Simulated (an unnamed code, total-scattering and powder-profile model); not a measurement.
# A powder scan of Na3Sc

Simulated profile: kinematic lines, pseudo-Voigt shape with a Gaussian part from the instrument and a Lorentzian part 0.9λ/(D cos θ) + 4ε tan θ from the sample; no absorption or asymmetry.

Set-up: Cu Kα1 X-rays, λ = 1.5406 Å; 5° to 100° in steps of 0.02°; instrument width H² = U tan²θ + V tan θ + W with U = 0.0184, V = -0.00437, W = 0.00692 deg²; strongest peak 100000 counts, Poisson noise, background 0.5 % of it at low angle. The phase is pure Na3Sc. The structure is made up (other elements in a known structure type) and was relaxed with DFT (PBE) in that symmetry; it need not be stable. Peaks picked from the smoothed scan:

```tsv
2θ (°)	height	FWHM (°)
19.136	8.3	0.351
22.131	4.2	0.352
31.500	100.0	0.365
37.111	3.6	0.368
38.822	1.1	0.317
45.147	15.8	0.385
49.467	1.3	0.388
50.840	1.2	0.362
56.090	28.3	0.412
59.828	1.0	0.369
65.759	7.6	0.432
69.197	0.8	0.423
74.743	8.8	0.467
83.328	1.9	0.508
91.790	7.9	0.542
```

Picked widths are read at half the prominence, so those of peaks with close neighbours or at the end of the range are artefacts.

**Task.** Index the well-separated peaks and refine the cell.

On cubic axes (1/d² = (h² + k² + l²)/a²) the peaks free of neighbours at other d are 19.136° = 111, 22.131° = 200, 31.500° = 220, 37.111° = 311, 45.147° = 400, 56.090° = 422, 65.759° = 440, 74.743° = 620, 83.328° = 444, 91.790° = 642. Least squares on the picked positions gives a = 8.0273 Å, r.m.s. 0.0063° in 2θ. The other picked peaks are weak, overlap or lie at the end of the range, and are left out of the fit.

The simulation used a = 8.0266 Å in Fm-3m, with crystallites of 25 nm and microstrain 0.0002; 21 lines above 0.2 % of the strongest lie in the range and 15 maxima were picked. The fitted edges miss the true ones by up to 0.0007 Å.

All indices obey h, k, l all odd or all even, so the lattice is face-centred (F). The space group sets no further condition on zones or rows. Absences alone leave F23, Fm-3, F432, F-43m and Fm-3m; intensities must choose among them.

Measured cost: 3.8 s on 4 threads of Intel Xeon Platinum 8488C (Sapphire Rapids), shared host (unnamed code, cell relaxation, PBE, Na3Sc, 4 atoms, k-mesh 6×6×6, cutoff 420 eV).

[Logs are printed without paths, hosts, clocks, repeated set-up lines and the standing remarks that a program may print on its own settings, such as how far it seeks lower states.]

[A formula made up here can match a known compound.]
